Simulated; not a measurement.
**The 1T-SrClI bilayer (AA) under a gate**

Wanted: Fermi level and gate voltage of the 1T-SrClI bilayer (AA) as it is charged.

Calculated with an electronic-structure code; plane-wave DFT, PBE-D3(BJ), built-in PAW.

Most raw output is cut from this account.

### 1. Starting point

The cell holds 6 atoms: 2 I, 2 Sr and 2 Cl. Its edges and angles: a = 4.265 Å, b = 4.265 Å, c = 52.015 Å, α = 90.0°, β = 90.0°, γ = 120.0°. Regions: layer 1: 1T-SrClI, 3 atoms (1 I, 1 Sr and 1 Cl); layer 2: 1T-SrClI, 3 atoms (1 I, 1 Sr and 1 Cl). Vacuum lies along c.

### 2. Relaxing the slab

The starting cell is a guess, so the in-plane lattice and the atoms are relaxed first, with the slab cut off from its images along the normal.

Contents of input.yaml:

```yaml
crystal:
  lattice:
    - [4.265215, 0.0, 0.0]
    - [-2.1326075, 3.6937845426, 0.0]
    - [0.0, 0.0, 52.0149562047]
  atoms:
    - { symbol: I, position: [0.6666666667, 0.3333333333, 0.3989237234] }
    - { symbol: Sr, position: [0.0, 0.0, 0.4400670235] }
    - { symbol: Cl, position: [0.3333333333, 0.6666666667, 0.4692396165] }
    - { symbol: I, position: [0.6666666667, 0.3333333333, 0.5307603835] }
    - { symbol: Sr, position: [0.0, 0.0, 0.5719036837] }
    - { symbol: Cl, position: [0.3333333333, 0.6666666667, 0.6010762766] }
  periodic: [true, true, false]
kpoints:
  mp_grid: { grid: [12, 12, 1] }
hamiltonian:
  xc: pbe
  dispersion: d3bj
scf:
  occupations: { method: fermi_dirac, width: 0.05 }
  convergence: { dr2_threshold: 1.0e-09 }
relax:
  f_tol: 0.004
  max_steps: 90
  cell: {}
output:
  write_potential: true
  write_density: true
  volumetric_format: npy
```

Launch:

```sh
dft run input.yaml --threads 4 --pin off --max-ram 12288MiB --backend cpu --events-out ev --progress --plain --runs-dir out
```

Elapsed: 2.4 min, on 4 threads of Arm Neoverse V1, shared host; peak memory 1.5 GiB; 9.6 min of CPU time.

Step by step:

| step | energy less that of the first step (eV) | largest force component (eV/Å) | volume (Å³) |
| --- | --- | --- | --- |
| 1 | 0.0000 | 0.3316 | 819.48 |
| 2 | -0.1642 | 0.0444 | 857.54 |
| 3 | -0.2438 | 0.1106 | 905.97 |
| 4 | -0.2555 | 0.0717 | 928.57 |
| 5 | -0.2571 | 0.0071 | 929.52 |
| 6 | -0.2572 | 0.0012 | 930.54 |
| 7* | -0.2586 | 0.0012 | 930.54 |

Relaxation steps marked * repeat the geometry before them on a plane-wave basis chosen anew for their cell, so energy and pressure can jump there.

The run keeps the 6 symmetry operations that it works with, so distortions that break them were not tested.

| cell as run | before | after | change |
| --- | --- | --- | --- |
| a (Å) | 4.265 | 4.545 | +6.6 % |
| b (Å) | 4.265 | 4.545 | +6.6 % |

The atoms that moved most (Å, along periodic axes as changes of fractional coordinates times the final cell, across vacuum about the mean position):

| atom | dx | dy | dz | length |
| --- | --- | --- | --- | --- |
| I1 | 0.000 | 0.000 | 0.505 | 0.505 |
| Cl6 | 0.000 | 0.000 | -0.499 | 0.499 |
| Sr2 | 0.000 | 0.000 | 0.295 | 0.295 |
| Sr5 | 0.000 | 0.000 | -0.292 | 0.292 |
| I4 | 0.000 | 0.000 | -0.079 | 0.079 |
| Cl3 | 0.000 | 0.000 | 0.071 | 0.071 |

Final coordinates:

```xyz
6
Lattice="4.5450 0.0000 0.0000 -2.2725 3.9361 0.0000 0.0000 0.0000 52.0150" Properties=species:S:1:pos:R:3
I     2.2725    1.3120   21.2549
Sr    0.0000    0.0000   23.1855
Cl    0.0000    2.6241   24.4783
I     2.2725    1.3120   27.5281
Sr    0.0000    0.0000   29.4551
Cl    0.0000    2.6241   30.7657
```

This step gave:

```yaml
gap_on_the_k_mesh: 3.636 eV
```

The lattice constant a goes from 4.265 to 4.545 Å.

### 3. Gated layer, added electrons 0, start network

The slab is cut off from its images along the normal. A charged sheet stands for each gate, the layer takes the opposite charge, and a barrier ahead of the sheet keeps electrons from leaking to it. The uncharged case sets the zero; a dense mesh is needed because few carriers fill a small part of the zone.

The cell differs from the one that the last finished run ended in (c 52.015 → 50.011 Å).

Contents of input.yaml:

```yaml
crystal:
  lattice:
    - [4.5450412557, 0.0, 0.0]
    - [-2.2725206279, 3.9361211887, 0.0]
    - [0.0, 0.0, 50.0108918145]
  atoms:
    - { symbol: I, position: [0.6666666667, 0.3333333333, 0.4049117955] }
    - { symbol: Sr, position: [0.0, 0.0, 0.443515512] }
    - { symbol: Cl, position: [0.3333333333, 0.6666666667, 0.4693664196] }
    - { symbol: I, position: [0.6666666667, 0.3333333333, 0.530350048] }
    - { symbol: Sr, position: [0.0, 0.0, 0.5688800307] }
    - { symbol: Cl, position: [0.3333333333, 0.6666666667, 0.5950882045] }
  periodic: [true, true, false]
  symmetry: { detect: true }
kpoints:
  mp_grid: { grid: [30, 30, 1] }
  band_path:
    path: [[0, 0, 0], [0.5, 0, 0], [0.33333333, 0.33333333, 0], [0, 0, 0]]
    npoints: 16
hamiltonian:
  xc: pbe
  dispersion: d3bj
scf:
  occupations: { method: fermi_dirac, width: 0.05 }
  convergence: { dr2_threshold: 1.0e-10 }
output:
  forces: true
  eigenvalues: true
  dos: { projected: true, e_range: [-3, 3], de: 0.01 }
  write_potential: true
  write_density: true
  volumetric_format: npy
  elf: true
external_charges:
  - { charge: 0, barrier: 10, axis: 3, height: 33.261, sigma: 0.25 }
```

Wall time 3.3 min (4 threads); peak memory 2.8 GiB; 13 min of CPU time.

Numbers from this step:

| Item | Value |
| --- | --- |
| gap on the k-mesh | 3.640 eV |
| gap along the path | 3.640 eV |
| smallest direct gap along the path | 3.681 eV |
| gap, the smaller of path and mesh | 3.640 eV |
| potential beyond the upper barrier and gate, less the barrier, from the Fermi level | 3.675 eV |

Running mean over a fixed 2.6 Å (it still follows the layers) of the planar mean; beyond a gate it holds the 10 eV model barrier. Table of electron's electrostatic potential energy less the Fermi level by z:

| z (Å) | electron's electrostatic potential energy less the Fermi level (eV) |
| --- | --- |
| 4 | 5.12 |
| 5 | 5.12 |
| 6 | 5.12 |
| 7 | 5.12 |
| 8 | 5.12 |
| 9 | 5.12 |
| 10 | 5.12 |
| 11 | 5.12 |
| 12 | 5.12 |
| 13 | 5.12 |
| 14 | 5.12 |
| 15 | 5.12 |
| 16 | 5.12 |
| 17 | 5.11 |
| 18 | 4.75 |
| 19 | 2.87 |
| 20 | 0.429 |
| 21 | -3.47 |
| 22 | -5.73 |
| 23 | -5.53 |
| 24 | -0.561 |
| 25 | 1.35 |
| 26 | 0.253 |
| 27 | -2.99 |
| 28 | -6.10 |
| 29 | -6.76 |
| 30 | -2.43 |
| 31 | 1.45 |
| 32 | 4.03 |
| 33 | 7.68 |
| 34 | 11.5 |
| 35 | 13.7 |
| 36 | 13.7 |
| 37 | 13.7 |
| 38 | 13.7 |
| 39 | 13.7 |
| 40 | 13.7 |
| 41 | 13.7 |
| 42 | 13.7 |
| 43 | 13.7 |
| 44 | 13.7 |
| 45 | 13.7 |
| 46 | 13.7 |

The density of states has structure finer than the step of the table below, so its rows give means over 0.1 eV, whole bins alone (the curve runs from -3 to 3 eV). Peaks (eV: height): -2.94: 19.0, -2.44: 17.8, -2.41: 24.9, 2.20: 5.45, 2.52: 8.12, 2.94: 13.0.

The density of states by energy, zero at the Fermi level of the run, which the smearing sets inside the gap; means over each step:

| energy (eV) | density of states (states/eV a cell) |
| --- | --- |
| -2.9 | 14.6 |
| -2.8 | 6.06 |
| -2.7 | 4.60 |
| -2.6 | 3.62 |
| -2.5 | 4.46 |
| -2.4 | 16.7 |
| -2.3 | 6.39 |
| -2.2 | 5.44 |
| -2.1 | 3.91 |
| -2.0 | 2.86 |
| -1.9 | 2.35 |
| -1.8 | 0.629 |
| -1.7 | 0 |
| -1.6 | 0 |
| -1.5 | 0 |
| -1.4 | 0 |
| -1.3 | 0 |
| -1.2 | 0 |
| -1.1 | 0 |
| -1.0 | 0 |
| -0.9 | 0 |
| -0.8 | 0 |
| -0.7 | 0 |
| -0.6 | 0 |
| -0.5 | 0 |
| -0.4 | 0 |
| -0.3 | 0 |
| -0.2 | 0 |
| -0.1 | 0 |
| 0.0 | 0 |
| 0.1 | 0 |
| 0.2 | 0 |
| 0.3 | 0 |
| 0.4 | 0 |
| 0.5 | 0 |
| 0.6 | 0 |
| 0.7 | 0 |
| 0.8 | 0 |
| 0.9 | 0 |
| 1.0 | 0 |
| 1.1 | 0 |
| 1.2 | 0 |
| 1.3 | 0 |
| 1.4 | 0 |
| 1.5 | 0 |
| 1.6 | 0 |
| 1.7 | 0 |
| 1.8 | 0.603 |
| 1.9 | 2.40 |
| 2.0 | 2.72 |
| 2.1 | 3.18 |
| 2.2 | 4.20 |
| 2.3 | 3.37 |
| 2.4 | 1.71 |
| 2.5 | 2.94 |
| 2.6 | 3.55 |
| 2.7 | 3.98 |
| 2.8 | 6.25 |
| 2.9 | 8.36 |

Projected DOS per atom over height of the atomic layer and energy from the Fermi level. Layers: I Sr Cl I Sr Cl from below.

Values in states/eV, 22 rows by 6 columns, each cell a mean:
```
0.1 0.3 0.0 0.1 0.4 0.1
0.0 0.0 0.0 0.1 0.3 0.0
0.0 0.0 0.0 0.1 0.2 0.0
0.0 0.0 0.0 0.1 0.3 0.1
0.0 0.0 0.0 0.0 0.0 0.0
0.0 0.0 0.0 0.0 0.0 0.0
0.0 0.0 0.0 0.0 0.0 0.0
0.0 0.0 0.0 0.0 0.0 0.0
0.0 0.0 0.0 0.0 0.0 0.0
0.0 0.0 0.0 0.0 0.0 0.0
0.0 0.0 0.0 0.0 0.0 0.0
0.0 0.0 0.0 0.0 0.0 0.0
0.0 0.0 0.0 0.0 0.0 0.0
0.0 0.0 0.0 0.0 0.0 0.0
0.0 0.0 0.0 0.0 0.0 0.0
0.0 0.0 0.0 0.0 0.0 0.0
0.0 0.0 0.0 0.0 0.0 0.0
0.7 0.0 0.0 0.0 0.0 0.0
3.4 0.0 0.1 0.0 0.0 0.0
8.6 0.2 0.6 0.1 0.0 0.0
2.6 0.0 0.1 1.1 0.0 0.0
3.7 0.1 0.7 4.4 0.0 0.1
```
Columns: height of the atomic layer (Å) from 20.2 to 29.8 (not evenly spaced); rows upwards: energy from the Fermi level (eV) from -2.98 to 2.97.

The electronic bands at the labelled points (eV, zero at the Fermi level of the run, which the smearing sets inside the gap):

| point | band 31 | band 32 | band 33 | band 34 | band 35 | band 36 | band 37 | band 38 |
| --- | --- | --- | --- | --- | --- | --- | --- | --- |
| Γ | -2.60 | -2.45 | -1.82 | -1.82 | 1.86 | 2.74 | 2.74 | 2.74 |
| halfway | -2.79 | -2.63 | -2.34 | -2.02 | 2.11 | 2.75 | 2.91 | 3.26 |
| M | -2.96 | -2.94 | -2.41 | -2.18 | 1.82 | 2.59 | 3.51 | 3.75 |
| halfway | -3.12 | -2.93 | -2.46 | -2.38 | 2.20 | 2.93 | 3.24 | 3.63 |
| K | -3.14 | -2.82 | -2.72 | -2.44 | 2.69 | 2.96 | 3.41 | 3.46 |
| halfway | -2.93 | -2.70 | -2.34 | -2.15 | 2.35 | 2.75 | 3.00 | 3.18 |
| Γ | -2.60 | -2.45 | -1.82 | -1.82 | 1.86 | 2.74 | 2.74 | 2.74 |

ELF in the ca plane at fractional y = 0.000, with atoms of Sr within 0.2 Å of it. It is the smooth field of the valence electrons, not physical close to the nuclei.

Values, 7 rows by 16 columns, each cell a mean:
```
0.00 0.00 0.00 0.00 0.00 0.01 0.04 0.06 0.69 0.70 0.25 0.00 0.02 0.05 0.51 0.67
0.00 0.00 0.00 0.00 0.00 0.08 0.33 0.35 0.28 0.41 0.11 0.04 0.17 0.41 0.20 0.47
0.00 0.00 0.00 0.00 0.02 0.26 0.66 0.72 0.25 0.13 0.51 0.14 0.38 0.74 0.43 0.07
0.00 0.00 0.00 0.00 0.03 0.34 0.72 0.76 0.36 0.24 0.64 0.18 0.43 0.76 0.56 0.12
0.00 0.00 0.00 0.00 0.02 0.21 0.60 0.66 0.18 0.10 0.37 0.11 0.33 0.69 0.33 0.08
0.00 0.00 0.00 0.00 0.00 0.04 0.20 0.20 0.44 0.63 0.10 0.02 0.10 0.25 0.27 0.69
0.00 0.00 0.00 0.00 0.00 0.00 0.02 0.05 0.69 0.58 0.32 0.00 0.01 0.02 0.57 0.49
```
Columns run along c (16.0 Å, from fractional 0.26 to 0.58 of the cell), rows up along a (4.5 Å). Atoms in or near the plane, at fractional coordinates: Sr at (0.44, 0.00), Sr at (0.57, 0.00).

Valence density in the ca plane at fractional y = 0.000, with atoms of Sr within 0.2 Å of it. It is the smooth field of the valence electrons, not physical close to the nuclei.

Ten steps, logarithmic in the rise over the least value, from '0' (0.0 e/Å³) to '9' (2.6 e/Å³), each cell a mean:
```
00000000000000000001136999974100000011258999
00000000000000000111225799863100000112247898
00000000000000001122333566542110011223334566
00000000000000001233333333333221112333333333
00000000000000012344443222233322112344433222
00000000000000012345543222334432123455443222
00000000000000012344543222334332123445443222
00000000000000001234443222233321112344433222
00000000000000001223333344432211011233333444
00000000000000000112224678752110001122235787
00000000000000000011136899974100000111258999
00000000000000000001137999984100000011269999
```
Columns run along c (16.0 Å, from fractional 0.26 to 0.58 of the cell), rows up along a (4.5 Å). Atoms in or near the plane, at fractional coordinates: Sr at (0.44, 0.00), Sr at (0.57, 0.00).

Electrostatic potential energy in the ca plane at fractional y = 0.000, with atoms of Sr within 0.2 Å of it. With pseudopotentials it is smooth inside the atoms' cores, unlike the true potential.

Ten even steps from '0' (-81 eV) to '9' (1 eV), each cell a mean:
```
99999999999999999999997200068999999999984000
99999999999999999999998632578999999999987424
99999999999999999999999887889999999999998878
99999999999999999999999999999999999999999989
99999999999999999999999999999999999999999999
99999999999999999999999999999999999999999999
99999999999999999999999999999999999999999999
99999999999999999999999999999999999999999999
99999999999999999999999988899999999999999888
99999999999999999999998766789999999999988656
99999999999999999999998400278999999999986101
99999999999999999999987200058999999999973000
```
Columns run along c (16.0 Å, from fractional 0.26 to 0.58 of the cell; values clipped at the 3rd and 97th percentile), rows up along a (4.5 Å). Atoms in or near the plane, at fractional coordinates: Sr at (0.44, 0.00), Sr at (0.57, 0.00).

The gap, the smaller of path and mesh, is 3.640 eV.

### 4. Gated layer, added electrons -1×10¹³ per cm², start atoms

input.yaml, the sections that differ from step 3:

```yaml
total_charge: 0.01789
kpoints:
  mp_grid: { grid: [30, 30, 1] }
output:
  forces: true
  eigenvalues: true
  write_potential: true
  write_density: true
  volumetric_format: npy
external_charges:
  - { charge: 0, barrier: 10, axis: 3, height: 33.261, sigma: 0.25 }
  - { charge: -0.01789, axis: 3, height: 34.761, sigma: 0.5 }
# crystal, hamiltonian, scf: as in step 3
```

Run time: 3.3 min. Hardware: 4 threads; peak memory 2.7 GiB; 13 min of CPU time.

Numbers from this step:

* energy at zero smearing: -24286.7428 eV
* potential beyond the upper barrier and gate, less the barrier, from the Fermi level: 6.700 eV

Force by atom:

| atom | x (eV/Å) | y (eV/Å) | z (eV/Å) | size |
| --- | --- | --- | --- | --- |
| I1 | 0.000 | 0.000 | -0.055 | 0.055 |
| Sr2 | 0.000 | 0.000 | 0.120 | 0.120 |
| Cl3 | 0.000 | 0.000 | -0.064 | 0.064 |
| I4 | 0.000 | 0.000 | -0.046 | 0.046 |
| Sr5 | 0.000 | 0.000 | 0.109 | 0.109 |
| Cl6 | 0.000 | 0.000 | -0.066 | 0.066 |

Against the uncharged case this takes -3.02 V.

### 5. Gated layer, added electrons -2×10¹³ per cm², start atoms

input.yaml: that of step 4 with these lines changed.

```diff
@@ -14,3 +14,3 @@
   symmetry: { detect: true }
-total_charge: 0.01789
+total_charge: 0.03578
 kpoints:
@@ -31,2 +31,2 @@
   - { charge: 0, barrier: 10, axis: 3, height: 33.261, sigma: 0.25 }
-  - { charge: -0.01789, axis: 3, height: 34.761, sigma: 0.5 }
+  - { charge: -0.03578, axis: 3, height: 34.761, sigma: 0.5 }
```

Run time: 3.2 min. Hardware: 4 threads; peak memory 2.8 GiB.

Against the uncharged case this takes -4.26 V.

### 6. Gated layer, added electrons -4×10¹³ per cm², start atoms

input.yaml: that of step 5 with these lines changed.

```diff
@@ -14,3 +14,3 @@
   symmetry: { detect: true }
-total_charge: 0.03578
+total_charge: 0.071559
 kpoints:
@@ -31,2 +31,2 @@
   - { charge: 0, barrier: 10, axis: 3, height: 33.261, sigma: 0.25 }
-  - { charge: -0.03578, axis: 3, height: 34.761, sigma: 0.5 }
+  - { charge: -0.071559, axis: 3, height: 34.761, sigma: 0.5 }
```

It took 3.3 min on 4 threads; peak memory 2.7 GiB; 13 min of CPU time.

Against the uncharged case this takes -6.21 V.

### 7. Gated layer, added electrons -7×10¹³ per cm², start atoms

input.yaml: that of step 6 with these lines changed.

```diff
@@ -14,3 +14,3 @@
   symmetry: { detect: true }
-total_charge: 0.071559
+total_charge: 0.125229
 kpoints:
@@ -31,2 +31,2 @@
   - { charge: 0, barrier: 10, axis: 3, height: 33.261, sigma: 0.25 }
-  - { charge: -0.071559, axis: 3, height: 34.761, sigma: 0.5 }
+  - { charge: -0.125229, axis: 3, height: 34.761, sigma: 0.5 }
```

Run time: 3.2 min. Hardware: 4 threads; peak memory 2.7 GiB.

Against the uncharged case this takes -9.00 V.

### 8. Gated layer, added electrons -11×10¹³ per cm², start atoms

input.yaml: that of step 7 with these lines changed.

```diff
@@ -14,3 +14,3 @@
   symmetry: { detect: true }
-total_charge: 0.125229
+total_charge: 0.196788
 kpoints:
@@ -31,2 +31,2 @@
   - { charge: 0, barrier: 10, axis: 3, height: 33.261, sigma: 0.25 }
-  - { charge: -0.125229, axis: 3, height: 34.761, sigma: 0.5 }
+  - { charge: -0.196788, axis: 3, height: 34.761, sigma: 0.5 }
```

Wall time 3.4 min (4 threads); peak memory 2.7 GiB; 14 min of CPU time.

Against the uncharged case this takes -12.48 V.

### 9. Gated layer, added electrons 2×10¹³ per cm²

input.yaml, the sections that differ from step 8:

```yaml
total_charge: -0.03578
kpoints:
  mp_grid: { grid: [30, 30, 1] }
  band_path:
    path: [[0, 0, 0], [0.5, 0, 0], [0.33333333, 0.33333333, 0], [0, 0, 0]]
    npoints: 16
output:
  forces: true
  eigenvalues: true
  dos: { projected: true, e_range: [-3, 3], de: 0.01 }
  write_potential: true
  write_density: true
  volumetric_format: npy
  elf: true
external_charges:
  - { charge: 0, barrier: 10, axis: 3, height: 33.261, sigma: 0.25 }
  - { charge: 0.03578, axis: 3, height: 34.761, sigma: 0.5 }
# crystal, hamiltonian, scf: as in step 8
```

Elapsed: 3.9 min, on 4 threads; peak memory 2.8 GiB; 16 min of CPU time.

The density of states has structure finer than the step of the table below, so its rows give means over 0.1 eV, whole bins alone (the curve runs from -3 to 1.5 eV). Peaks (eV: height): 0.41: 5.01, 0.74: 7.29, 1.06: 7.14, 1.23: 12.6, 1.44: 9.64.

The density of states by energy, zero at the Fermi level; means over each step:

| energy (eV) | density of states (states/eV a cell) |
| --- | --- |
| -0.1 | 0 |
| 0.0 | 0.199 |
| 0.1 | 1.84 |
| 0.2 | 2.73 |
| 0.3 | 3.13 |
| 0.4 | 4.05 |
| 0.5 | 3.04 |
| 0.6 | 2.43 |
| 0.7 | 2.83 |
| 0.8 | 3.23 |
| 0.9 | 2.39 |
| 1.0 | 4.21 |
| 1.1 | 6.09 |
| 1.2 | 10.3 |
| 1.3 | 6.25 |
| 1.4 | 7.25 |

Against the uncharged case this takes +3.29 V.

### 10. Gated layer, added electrons 6×10¹³ per cm²

input.yaml: that of step 9 with these lines changed.

```diff
@@ -14,3 +14,3 @@
   symmetry: { detect: true }
-total_charge: -0.03578
+total_charge: -0.107339
 kpoints:
@@ -36,2 +36,2 @@
   - { charge: 0, barrier: 10, axis: 3, height: 33.261, sigma: 0.25 }
-  - { charge: 0.03578, axis: 3, height: 34.761, sigma: 0.5 }
+  - { charge: 0.107339, axis: 3, height: 34.761, sigma: 0.5 }
```

It took 4.1 min on 4 threads; peak memory 2.8 GiB.

(Continued in part 2 of 2.)

[Logs are printed without paths, hosts, clocks, repeated set-up lines and the standing remarks that a program may print on its own settings, such as how far it seeks lower states.]

[Hosts, paths, dates, database ids (printed as entryN), source tags and the programs' standing remarks are cut or masked in the printed files.]

[Maps of the electrostatic potential energy from the program leave out the sawtooth potential of an applied field or a dipole correction, so their vacuum need not be flat; planar profiles and work functions include it.]
